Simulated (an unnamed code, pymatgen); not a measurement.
# Powder indexing, worked

A single-phase powder gives the lines below with neutrons of λ = 1.909 Å (absorption by Ir left out). Its formula is Mg7Ir. Its calculated density is 3.89 g/cm³.

Simulated with pymatgen: kinematic powder neutron diffraction, constant wavelength, bound coherent scattering lengths of natural elements, Lorentz factor 1/(sin² θ cos θ), nuclear scattering alone; no thermal factor. Listed are all lines between 5° and 80°.

| 2θ (°) | d (Å) | I |
| --- | --- | --- |
| 20.862 | 5.2720 | 6.1 |
| 22.851 | 4.8185 | 1.1 |
| 31.134 | 3.5567 | 2.0 |
| 36.552 | 3.0438 | 1.4 |
| 42.459 | 2.6360 | 22.0 |
| 43.545 | 2.5733 | 1.7 |
| 46.680 | 2.4092 | 24.2 |
| 48.755 | 2.3126 | 100.0 |
| 51.646 | 2.1913 | 2.3 |
| 57.243 | 1.9926 | 0.4 |
| 60.699 | 1.8891 | 1.2 |
| 62.445 | 1.8414 | 5.0 |
| 64.923 | 1.7784 | 22.1 |
| 65.798 | 1.7573 | 0.8 |
| 70.641 | 1.6509 | 1.6 |
| 72.922 | 1.6062 | 0.1 |
| 76.814 | 1.5364 | 0.5 |
| 76.870 | 1.5355 | 0.5 |
| 77.685 | 1.5219 | 32.7 |

Find the lattice, the cell and the symmetry.

The lines index on hexagonal axes, where 1/d² = 4(h² + hk + k²)/(3a²) + l²/c². Least squares over the listed lines gives 4/(3a²) = 0.035980 and 1/c² = 0.043071 Å⁻².

| 2θ (°) | 1/d² obs | hkl | 1/d² calc |
| --- | --- | --- | --- |
| 20.862 | 0.03598 | 100 | 0.03598 |
| 22.851 | 0.04307 | 001 | 0.04307 |
| 31.134 | 0.07905 | 101 | 0.07905 |
| 36.552 | 0.10794 | 110 | 0.10794 |
| 42.459 | 0.14392 | 200 | 0.14392 |
| 43.545 | 0.15101 | 111 | 0.15101 |
| 46.680 | 0.17229 | 002 | 0.17228 |
| 48.755 | 0.18699 | 201 | 0.18699 |
| 51.646 | 0.20826 | 102 | 0.20826 |
| 57.243 | 0.25186 | 210 | 0.25186 |
| 60.699 | 0.28022 | 112 | 0.28022 |
| 62.445 | 0.29493 | 211 | 0.29493 |
| 64.923 | 0.31620 | 202 | 0.31620 |
| 65.798 | 0.32382 | 300 | 0.32382 |
| 70.641 | 0.36688 | 301 | 0.36689 |
| 72.922 | 0.38764 | 003 | 0.38764 |
| 76.814 | 0.42362 | 103 | 0.42362 |
| 76.870 | 0.42414 | 212 | 0.42414 |
| 77.685 | 0.43175 | 220 | 0.43176 |

Cell: a = 6.0875 Å, c = 4.8185 Å; volume 154.6 Å³.

In the true structure no condition holds for general hkl: the lattice is primitive. The space group sets no further condition on zones or rows. Absences alone leave P3, P-3, P312, P321, P3m1, P31m, P-31m, P-3m1, P6, P-6, P6/m, P622, P6mm, P-6m2, P-62m and P6/mmm; intensities must choose among them.

Z = ρV/(1.6605 M) = 3.89 × 154.6/(1.6605 × 362.35) = 1.00, so Z = 1.

Structure used (Mg₇Ir, P-6m2 (no. 187)):

| site | atom | x | y | z |
| --- | --- | --- | --- | --- |
| 1a | Ir | 0 | 0 | 0 |
| 1d | Mg | 1/3 | 2/3 | 1/2 |
| 3k | Mg | 0.8447 | 0.6894 | 1/2 |
| 3j | Mg | 0.9997 | 0.4999 | 0 |

A made-up structure: cell and coordinates come from a r2SCAN relaxation of a made-up starting structure.

Measured cost of the runs behind these results (Mg7Ir), all on 4 threads of Intel Xeon Platinum 8488C (Sapphire Rapids), shared host:

| program | run | level | atoms | k-mesh | cutoff | wall time |
| --- | --- | --- | --- | --- | --- | --- |
| pymatgen | neutron powder pattern | – | – | – | – | 2.2 s |
| unnamed code | cell relaxation | r2SCAN | 8 | 5×5×6 | 500 eV | 33 s |

[A formula made up here can match a known compound.]
